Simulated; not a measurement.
# Na4AgI2Cl3: complex band structure

Wanted: the relaxed cell of Na4AgI2Cl3, its band edges and its decay constants. It is built by putting I for part of the Cl in the Na4AgCl5 structure of space group Immm, with the volume rescaled by atomic radii. The parent structure comes from the Materials Project.

Method: LDA DFT, plane waves, PAW files, in the first sound run; inputs show where later runs differ.

Report form: the programs' logs are mostly left out.

The structure was built from a prototype and need not be the compound's stable phase.

### 1. Set-up

The structure is orthorhombic, space group Immm (No. 71). The conventional cell has a = 4.074 Å, b = 5.737 Å, c = 20.310 Å, α = 90.00°, β = 90.00°, γ = 90.00°. Na has 2 I at 2.87 Å and 4 Cl at 2.87 to 2.88 Å nearest. Na has 4 Cl at 2.87 to 2.88 Å and 2 I at 2.88 Å nearest. Ag has 2 Cl at 2.87 Å and 4 I at 2.87 Å nearest. Cl has 6 Na at 2.87 to 2.88 Å nearest. Nearest to I lie 4 Na at 2.87 to 2.88 Å and 2 Ag at 2.87 Å. Nearest to Cl lie 2 Ag at 2.87 Å and 4 Na at 2.87 Å. It derives from Na4AgCl5. I for part of the Cl in the Na4AgCl5 structure of space group Immm. Farther neighbours and most contacts between anions are not listed.

### 2. Relaxing the new crystal

The substituted atoms don't fit the parent's cell, so cell and atoms relax together. A small smearing keeps the run stable in case the gap closes on the way.

Input file input.yaml:

```yaml
crystal:
  lattice:
    - [-2.0368071027, 2.8683712822, 10.1551069317]
    - [2.0368071027, -2.8683712822, 10.1551069317]
    - [2.0368071027, 2.8683712822, -10.1551069317]
  atoms:
    - { symbol: Na, position: [0.59945966, 0.59945966, 0.0] }
    - { symbol: Na, position: [0.20013531, 0.20013531, 0.0] }
    - { symbol: Na, position: [0.79986469, 0.79986469, 0.0] }
    - { symbol: Na, position: [0.40054034, 0.40054034, 0.0] }
    - { symbol: Ag, position: [0.0, 0.0, 0.0] }
    - { symbol: Cl, position: [0.3003879, 0.8003879, 0.5] }
    - { symbol: I, position: [0.9001606, 0.4001606, 0.5] }
    - { symbol: Cl, position: [0.5, 0.0, 0.5] }
    - { symbol: I, position: [0.0998394, 0.5998394, 0.5] }
    - { symbol: Cl, position: [0.6996121, 0.1996121, 0.5] }
kpoints:
  mp_grid: { grid: [6, 6, 6] }
scf:
  occupations: { method: gaussian, width: 0.03 }
hamiltonian:
  xc: lda
output:
  forces: true
  stress: true
relax:
  f_tol: 0.02
  max_steps: 60
  cell: {}
```

Started as:

```bash
dft run input.yaml --threads 2 --pin off --max-ram 4096MiB --backend cpu --events-out ev --progress --plain --runs-dir out
```

Run time: 99 s. Hardware: 2 threads of Intel Xeon Platinum 8259CL at 2.50GHz (Skylake/Cascade Lake), shared host; peak memory 0.92 GiB.

Step by step:

| step | energy less that of the first step (eV) | largest force component (eV/Å) | pressure (GPa) | volume (Å³) |
| --- | --- | --- | --- | --- |
| 1 | 0.0000 | 0.7795 | 0.74 | 237.32 |
| 2 | -0.2152 | 0.2020 | -0.03 | 241.73 |
| 3 | -0.2654 | 0.1242 | 0.24 | 238.95 |
| 4 | -0.2746 | 0.0188 | 0.03 | 240.34 |
| 5 | -0.2760 | 0.0120 | 0.02 | 240.58 |
| 6 | -0.2761 | 0.0072 | -0.02 | 241.05 |
| 7* | -0.2764 | 0.0072 | -0.02 | 241.05 |

Relaxation steps marked * repeat the geometry before them on a plane-wave basis chosen anew for their cell, so energy and pressure can jump there.

Forces are held to the 8 operations that the run works with; a distortion that breaks them can't arise in this run.

| conventional cell, symmetrised | before | after | change |
| --- | --- | --- | --- |
| a (Å) | 4.074 | 4.058 | -0.4 % |
| b (Å) | 5.737 | 5.916 | +3.1 % |
| c (Å) | 20.310 | 20.082 | -1.1 % |
| volume (Å³/atom) | 23.73 | 24.11 | +1.6 % |

The atoms that moved most (Å, as changes of fractional coordinates times the final cell):

| atom | dx | dy | dz | length |
| --- | --- | --- | --- | --- |
| Na2 | 0.000 | 0.000 | 0.323 | 0.323 |
| Na3 | 0.000 | 0.000 | -0.323 | 0.323 |
| Na1 | 0.000 | 0.000 | -0.121 | 0.121 |
| Na4 | 0.000 | 0.000 | 0.121 | 0.121 |
| Cl6 | 0.000 | 0.000 | 0.061 | 0.061 |
| Cl10 | 0.000 | 0.000 | -0.061 | 0.061 |
| I9 | 0.000 | 0.000 | 0.012 | 0.012 |
| I7 | 0.000 | 0.000 | -0.012 | 0.012 |

This step gave:

- free energy: -31181.6491 eV
- Fermi energy: 6.400 eV
- pressure: -0.01913 GPa

The largest force component on a free atom ends at 0.0072 eV/Å.

### 3. The bulk crystal and its band edges

The energy window and the wavevectors of the next steps follow from the band edges, so these are searched first, off the mesh as well.

Input file input.yaml:

```yaml
crystal:
  lattice:
    - [-2.0290597054, 2.9578928795, 10.0409107401]
    - [2.0290597054, -2.9578928795, 10.0409107401]
    - [2.0290597054, 2.9578928795, -10.0409107401]
  atoms:
    - { symbol: Na, position: [0.593428997, 0.593428997, 0.0] }
    - { symbol: Na, position: [0.2162125356, 0.2162125356, 0.0] }
    - { symbol: Na, position: [0.7837874644, 0.7837874644, 0.0] }
    - { symbol: Na, position: [0.406571003, 0.406571003, 0.0] }
    - { symbol: Ag, position: [0.0, 0.0, 0.0] }
    - { symbol: Cl, position: [0.3034282594, 0.8034282594, 0.5] }
    - { symbol: I, position: [0.899561905, 0.399561905, 0.5] }
    - { symbol: Cl, position: [0.5, 0.0, 0.5] }
    - { symbol: I, position: [0.100438095, 0.600438095, 0.5] }
    - { symbol: Cl, position: [0.6965717406, 0.1965717406, 0.5] }
kpoints:
  mp_grid: { grid: [8, 8, 8] }
  band_path: { path: [VBM, CBM], npoints: 30 }
scf:
  occupations: { method: fixed }
hamiltonian:
  xc: lda
output:
  eigenvalues: true
  write_potential: true
  write_density: true
  volumetric_format: npy
  elf: true
```

Wall time 75 s (2 threads); peak memory 1.2 GiB; 2.4 min of CPU time.

This step gave:

* free energy: -31181.6502 eV
* Fermi energy: 5.279 eV
* gap on the k-mesh: 2.240 eV
* gap on path: 2.240 eV, by band count; negative where bands overlap
* direct gap on path: 2.240 eV
* edge places on path: 0, 0 1/A along the path

Levels at VBM (eV): -4.42, -3.94, -3.84, -3.80, -3.48, -3.39, -3.16, -2.98, -2.98, -2.88, -2.80, -2.78, -2.63, -2.50, -2.27, -1.70, -1.62, -1.58, -1.34, 0.00, 2.24, 3.92, 4.65, 4.94, 5.11, 5.80, 6.13, 6.21, 6.56, 7.21, 7.28.

ELF in the ac plane of the conventional cell at fractional y = 0.000, with atoms of Na and Ag and Cl and I within 0.2 Å of it. It is the smooth field of the valence electrons, not physical close to the nuclei.

Values, 24 rows by 14 columns, each cell a mean:
```
0.59 0.51 0.38 0.24 0.23 0.30 0.37 0.38 0.35 0.27 0.21 0.29 0.44 0.56
0.16 0.20 0.31 0.49 0.59 0.57 0.50 0.48 0.53 0.59 0.56 0.42 0.26 0.18
0.10 0.29 0.58 0.68 0.61 0.44 0.30 0.31 0.33 0.52 0.65 0.67 0.48 0.18
0.06 0.13 0.34 0.58 0.69 0.69 0.66 0.65 0.67 0.70 0.66 0.48 0.24 0.08
0.43 0.43 0.29 0.10 0.15 0.26 0.31 0.31 0.29 0.22 0.10 0.17 0.37 0.44
0.44 0.48 0.35 0.11 0.19 0.37 0.45 0.46 0.43 0.31 0.12 0.20 0.43 0.48
0.08 0.11 0.28 0.58 0.79 0.83 0.77 0.74 0.80 0.83 0.72 0.45 0.19 0.09
0.03 0.18 0.50 0.76 0.85 0.82 0.67 0.58 0.74 0.85 0.83 0.67 0.36 0.08
0.21 0.16 0.13 0.26 0.50 0.66 0.72 0.74 0.71 0.61 0.39 0.18 0.13 0.19
0.39 0.53 0.46 0.13 0.03 0.08 0.12 0.13 0.11 0.06 0.04 0.27 0.53 0.48
0.36 0.31 0.19 0.18 0.40 0.60 0.68 0.69 0.66 0.54 0.29 0.15 0.24 0.34
0.03 0.15 0.44 0.74 0.85 0.83 0.69 0.61 0.76 0.85 0.82 0.63 0.32 0.07
0.03 0.12 0.35 0.66 0.82 0.84 0.76 0.72 0.80 0.85 0.78 0.53 0.24 0.06
0.43 0.40 0.26 0.12 0.26 0.45 0.54 0.56 0.52 0.39 0.17 0.16 0.33 0.43
0.43 0.51 0.40 0.11 0.06 0.12 0.18 0.19 0.16 0.10 0.04 0.23 0.48 0.48
0.11 0.10 0.17 0.39 0.63 0.77 0.80 0.81 0.79 0.73 0.54 0.28 0.12 0.10
0.04 0.19 0.52 0.78 0.86 0.81 0.62 0.52 0.71 0.85 0.84 0.69 0.38 0.09
0.19 0.15 0.20 0.44 0.71 0.82 0.81 0.80 0.82 0.79 0.61 0.32 0.15 0.16
0.40 0.52 0.42 0.12 0.10 0.23 0.31 0.32 0.29 0.18 0.06 0.24 0.50 0.48
0.39 0.34 0.21 0.13 0.26 0.39 0.44 0.45 0.43 0.35 0.19 0.14 0.27 0.37
0.05 0.18 0.44 0.66 0.71 0.66 0.60 0.58 0.62 0.69 0.71 0.58 0.33 0.10
0.10 0.28 0.56 0.67 0.60 0.43 0.28 0.30 0.31 0.51 0.64 0.65 0.46 0.17
0.22 0.22 0.26 0.40 0.54 0.59 0.56 0.55 0.58 0.58 0.49 0.34 0.23 0.21
0.69 0.59 0.44 0.26 0.19 0.22 0.26 0.27 0.25 0.20 0.20 0.34 0.51 0.64
```
Columns run along a (4.1 Å), rows up along c (20.1 Å), edges of the conventional cell, whose origin can differ from the input's. Atoms in or near the plane, at fractional coordinates: Na at (0.00, 0.59), Na at (0.00, 0.22), Na at (0.00, 0.78), Na at (0.00, 0.41), Ag at (0.00, 0.00), Cl at (0.50, 0.30), I at (0.50, 0.90), Cl at (0.50, 0.50), I at (0.50, 0.10), Cl at (0.50, 0.70).

Electrostatic potential energy in the ac plane of the conventional cell at fractional y = 0.000, with atoms of Na and Ag and Cl and I within 0.2 Å of it. With pseudopotentials it is smooth inside the atoms' cores, unlike the true potential.

Ten even steps from '_' (-49 eV) to '@' (9 eV), each cell a mean:
```
--==**%%@@@@@@@@@@@@@@##++==
@@@@@@%%##**######**%%@@@@@@
@@@@@@%%**##@@@@%%****%%@@@@
@@@@@@@@%%########%%@@@@@@@@
--==##@@@@@@@@@@@@@@@@%%**--
..--##@@@@@@@@@@@@@@@@%%++::
@@@@@@@@%%++----==##@@@@@@@@
@@@@@@@@##--..__..++%%@@@@@@
%%%%@@@@@@@@%%%%@@@@@@@@@@%%
__..**%%@@@@@@@@@@@@@@%%==__
++##%%@@@@@@@@@@@@@@@@@@%%**
@@@@@@@@##==....::++%%@@@@@@
@@@@@@@@%%++--::--**@@@@@@@@
--++##@@@@@@@@@@@@@@@@%%##==
..::**@@@@@@@@@@@@@@@@%%++..
@@@@@@@@@@%%####%%@@@@@@@@@@
@@@@@@@@##::____..==%%@@@@@@
%%@@@@@@%%##++++**%%@@@@@@%%
__..**%%@@@@@@@@@@@@@@%%==__
++**%%@@@@@@@@@@@@@@@@@@##++
@@@@@@@@%%##########%%@@@@@@
@@@@@@##**##@@@@@@****%%@@@@
%%%%@@@@%%##########%%@@@@%%
::--++##@@@@@@@@@@@@%%**==--
```
Columns run along a (4.1 Å; values clipped at the 3rd and 97th percentile), rows up along c (20.1 Å), edges of the conventional cell, whose origin can differ from the input's. Atoms in or near the plane, at fractional coordinates: Na at (0.00, 0.59), Na at (0.00, 0.22), Na at (0.00, 0.78), Na at (0.00, 0.41), Ag at (0.00, 0.00), Cl at (0.50, 0.30), I at (0.50, 0.90), Cl at (0.50, 0.50), I at (0.50, 0.10), Cl at (0.50, 0.70).

Valence density in the ac plane of the conventional cell at fractional y = 0.000, with atoms of Na and Ag and Cl and I within 0.2 Å of it. It is the smooth field of the valence electrons, not physical close to the nuclei.

Values in e/Å³, 24 rows by 14 columns, each cell a mean:
```
 9  6  2  1  0  0  0  0  0  0  0  1  4  8
 0  0  0  0  1  2  4  4  3  1  1  0  0  0
 0  0  0  0  1  5 12 14  9  3  1  0  0  0
 0  0  0  0  0  1  1  1  1  0  0  0  0  0
 7  4  1  0  0  0  0  0  0  0  0  0  2  5
10  6  1  0  0  0  0  0  0  0  0  0  2  8
 0  0  0  0  1  1  1  1  1  1  0  0  0  0
 0  0  0  0  1  1  1  1  1  1  1  0  0  0
 0  0  0  0  0  0  0  0  0  0  0  0  0  0
14  8  1  0  0  0  0  0  0  0  0  0  3 11
 3  1  0  0  0  0  0  0  0  0  0  0  1  2
 0  0  0  0  1  1  1  1  1  1  1  0  0  0
 0  0  0  0  1  1  1  1  1  1  0  0  0  0
 6  3  1  0  0  0  0  0  0  0  0  0  1  4
11  6  1  0  0  0  0  0  0  0  0  0  3  9
 0  0  0  0  0  1  1  1  1  0  0  0  0  0
 0  0  0  0  1  2  1  1  2  1  1  0  0  0
 0  0  0  0  0  1  1  1  1  1  0  0  0  0
14  7  1  0  0  0  0  0  0  0  0  0  3 11
 3  2  0  0  0  0  0  0  0  0  0  0  1  3
 0  0  0  0  0  1  2  2  1  1  0  0  0  0
 0  0  0  0  1  5 13 15 10  3  1  0  0  0
 1  0  0  0  1  1  2  2  1  1  0  0  0  0
13  9  3  1  0  0  0  0  0  0  0  1  5 11
```
Columns run along a (4.1 Å), rows up along c (20.1 Å), edges of the conventional cell, whose origin can differ from the input's. Atoms in or near the plane, at fractional coordinates: Na at (0.00, 0.59), Na at (0.00, 0.22), Na at (0.00, 0.78), Na at (0.00, 0.41), Ag at (0.00, 0.00), Cl at (0.50, 0.30), I at (0.50, 0.90), Cl at (0.50, 0.50), I at (0.50, 0.10), Cl at (0.50, 0.70).

The searched edges give 2.24 eV, as on the mesh.

### 4. Decaying states in the gap

This step: LDA DFT, plane waves, PAW files; complex bands by layer matching along the plane's normal.

The same crystal is laid in a cell whose first two vectors span the (001) plane (indices of the standard conventional cell, whose axes can be ordered otherwise than in the bulk input). At fixed energy and wavevector in the plane the solver finds all kz, real and complex. A few wavevectors are listed, (0, 0) and (0.5, 0) in units of the plane's reciprocal vectors; the slowest state needn't be among them.

Input file input.yaml:

```yaml
crystal:
  lattice:
    - [4.058119411, 0.0, 0.0]
    - [0.0, 5.915785759, 0.0]
    - [2.029059705, 2.95789288, 10.04091074]
  atoms:
    - { symbol: Na, position: [0.406571003, 0.406571003, 0.186857994] }
    - { symbol: Na, position: [0.7837874644, 0.7837874644, 0.4324250712] }
    - { symbol: Na, position: [0.2162125356, 0.2162125356, 0.5675749288] }
    - { symbol: Na, position: [0.593428997, 0.593428997, 0.813142006] }
    - { symbol: Ag, position: [0.0, 0.0, 0.0] }
    - { symbol: Cl, position: [0.1965717406, 0.6965717406, 0.6068565188] }
    - { symbol: I, position: [0.600438095, 0.100438095, 0.79912381] }
    - { symbol: Cl, position: [0.0, 0.5, 0.0] }
    - { symbol: I, position: [0.399561905, 0.899561905, 0.20087619] }
    - { symbol: Cl, position: [0.8034282594, 0.3034282594, 0.3931434812] }
kpoints:
  mp_grid: { grid: [6, 6, 6] }
scf:
  occupations: { method: fixed }
hamiltonian:
  xc: lda
output:
  eigenvalues: true
  transmission:
    leads: [[0, 0]]
    kpoints: [[0.0, 0.0], [0.5, 0.0]]
    e_range: [-1.0, 3.24]
    de: 0.07
```

It took 73 s on 2 threads; peak memory 0.95 GiB; 1.9 min of CPU time.

This step gave:

| Property | Result |
| --- | --- |
| free energy | -31181.6491 eV |
| Fermi energy | 5.280 eV |
| level to which the leads are filled | 1.120 eV from the Fermi level |
| decay constant at the filling level, zone centre | 0.2501 Å⁻¹ |
| decay constant at the filling level, slowest listed point | 0.2501 Å⁻¹ |

K parallel (0, 0); values up to 1.5 1/Å, a degenerate pair printed once or twice; energies at which all values exceed this have no row. Im kz of the slowest decaying states against energy, zero at the highest filled level on the SCF mesh:

| energy (eV) | decay 1 (Å⁻¹) | decay 2 (Å⁻¹) | decay 3 (Å⁻¹) | decay 4 (Å⁻¹) |
| --- | --- | --- | --- | --- |
| -1.00 | 0.226 | 0.359 | 0.465 | 0.662 |
| -0.86 | 0.239 | 0.365 | 0.482 | 0.731 |
| -0.65 | 0.255 | 0.374 | 0.486 | 0.751 |
| -0.51 | 0.263 | 0.378 | 0.477 | 0.762 |
| -0.30 | 0.272 | 0.383 | 0.441 | 0.773 |
| -0.16 | 0.275 | 0.385 | 0.386 | 0.778 |
| -0.02 | 0.150 | 0.278 | 0.387 | 0.783 |
| 0.19 | 0.279 | 0.389 | 0.426 | 0.787 |
| 0.33 | 0.278 | 0.389 | 0.484 | 0.788 |
| 0.54 | 0.275 | 0.388 | 0.537 | 0.789 |
| 0.68 | 0.271 | 0.387 | 0.562 | 0.759 |
| 0.82 | 0.265 | 0.385 | 0.582 | 0.741 |
| 1.03 | 0.255 | 0.381 | 0.606 | 0.723 |
| 1.17 | 0.245 | 0.378 | 0.618 | 0.713 |
| 1.38 | 0.228 | 0.371 | 0.633 | 0.699 |
| 1.52 | 0.214 | 0.367 | 0.641 | 0.690 |
| 1.66 | 0.196 | 0.361 | 0.648 | 0.681 |
| 1.87 | 0.162 | 0.351 | 0.657 | 0.668 |
| 2.01 | 0.131 | 0.344 | 0.659 | 0.661 |
| 2.22 | 0.0397 | 0.331 | 0.646 | 0.666 |
| 2.36 | 0.321 | 0.637 | 0.668 | 0.818 |
| 2.50 | 0.310 | 0.627 | 0.669 | 0.802 |
| 2.71 | 0.290 | 0.612 | 0.671 | 0.778 |
| 2.85 | 0.275 | 0.602 | 0.671 | 0.762 |
| 3.06 | 0.0535 | 0.246 | 0.585 | 0.669 |
| 3.20 | 0.0646 | 0.222 | 0.574 | 0.668 |

K parallel (0.5, 0); values up to 1.5 1/Å, a degenerate pair printed once or twice; energies at which all values exceed this have no row. Table of Im kz of the slowest decaying states by energy, zero at the highest filled level on the SCF mesh:

| energy (eV) | decay 1 (Å⁻¹) | decay 2 (Å⁻¹) | decay 3 (Å⁻¹) | decay 4 (Å⁻¹) |
| --- | --- | --- | --- | --- |
| -1.0000 | 0.320 | 0.577 | 0.679 | - |
| -0.7200 | 0.306 | 0.577 | 0.722 | - |
| -0.5100 | 0.273 | 0.575 | 0.751 | - |
| -0.2300 | 0.258 | 0.571 | 0.790 | - |
| -0.0200 | 0.314 | 0.566 | 0.828 | - |
| 0.2600 | 0.347 | 0.556 | 0.927 | - |
| 0.4700 | 0.362 | 0.548 | 0.836 | 1.50 |
| 0.7500 | 0.374 | 0.534 | 0.798 | 1.48 |
| 1.0300 | 0.380 | 0.517 | 0.773 | 1.47 |
| 1.2400 | 0.382 | 0.502 | 0.758 | 1.45 |
| 1.5200 | 0.380 | 0.478 | 0.738 | 1.44 |
| 1.7300 | 0.374 | 0.457 | 0.723 | 1.42 |
| 2.0100 | 0.359 | 0.422 | 0.703 | 1.40 |
| 2.2200 | 0.329 | 0.379 | 0.687 | 1.39 |
| 2.5000 | 0.354 | 0.664 | 1.37 | 1.48 |
| 2.7800 | 0.361 | 0.640 | 1.35 | 1.45 |
| 2.9900 | 0.357 | 0.620 | 1.33 | 1.43 |

At +1.10 eV, the grid energy nearest the filling level (the middle of the gap on the SCF mesh), the slowest state at the listed wavevectors decays with κ = 0.250 Å⁻¹, its amplitude falling by e over 4.0 Å. Through 1 nm of this crystal that state's transmission falls by exp(−2 × 0.250 Å⁻¹ × 10 Å) = 0.0067.

### 5. Decay over the two-dimensional zone

The listed points could miss the slowest state, so one energy near mid-gap is solved on a mesh of 8×6.

Edit input.yaml of step 4 so:

```diff
@@ -24,6 +24,2 @@
   eigenvalues: true
-  transmission:
-    leads: [[0, 0]]
-    kpoints: [[0.0, 0.0], [0.5, 0.0]]
-    e_range: [-1.0, 3.24]
-    de: 0.07
+  transmission: { leads: [[0, 0]], kmesh: [8, 6], e_range: [1.12, 1.13], de: 0.05 }
```

It took 49 s on 2 threads; peak memory 1.1 GiB.

Numbers from this step:

```yaml
least_decay_constant_on_the_mesh: 0.2488 Å⁻¹
```

Slowest decay constant (1/Å; 0 where a channel is open) over k1 and k2. At 1.1200 eV from the Fermi level.

Ten even steps from '_' (0.249) to '@' (0.410):
```
##**##%%%%%%##**
%%##**==--==**##
%%##++::__::++##
%%##**==--==**##
##**##%%%%%%##**
**##@@@@@@@@@@##
```
Columns: k1 (b1) from -0.5 to 0.375; rows upwards: k2 (b2) from -0.5 to 0.333.

The least value on the mesh is 0.249 Å⁻¹ at +1.12 eV. At that energy the listed points give about 0.249 Å⁻¹ by interpolation, so the mesh holds no clearly slower state.

### 6. Results

```
band gap                                         : 2.24 eV
least decay constant at mid-gap, normal to (001) : 0.250 Å⁻¹
least decay constant on a mesh, normal to (001)  : 0.249 Å⁻¹
```

In words: With LDA, the slowest decay at the wavevectors tried is κ = 0.250 Å⁻¹, normal to (001). Through such a film the transmission near mid-gap falls as exp(−2κd), a factor of ten every 4.6 Å. A free electron under a barrier of half the gap would need a mass of 0.21 mₑ to decay at this rate. The compound is made up by substitution; its stability against other phases and against distortions of the cell's symmetry was not tested. A semilocal functional narrows gaps, while spin-orbit coupling, left out here, narrows them in compounds of heavy elements, so the error in κ can go either way.

[Logs are printed without paths, hosts, clocks, repeated set-up lines and the standing remarks that a program may print on its own settings, such as how far it seeks lower states.]

[Hosts, paths, dates, database ids (printed as entryN), source tags and the programs' standing remarks are cut or masked in the printed files.]

[New means built here by substitution; the compound itself may be known and measured.]
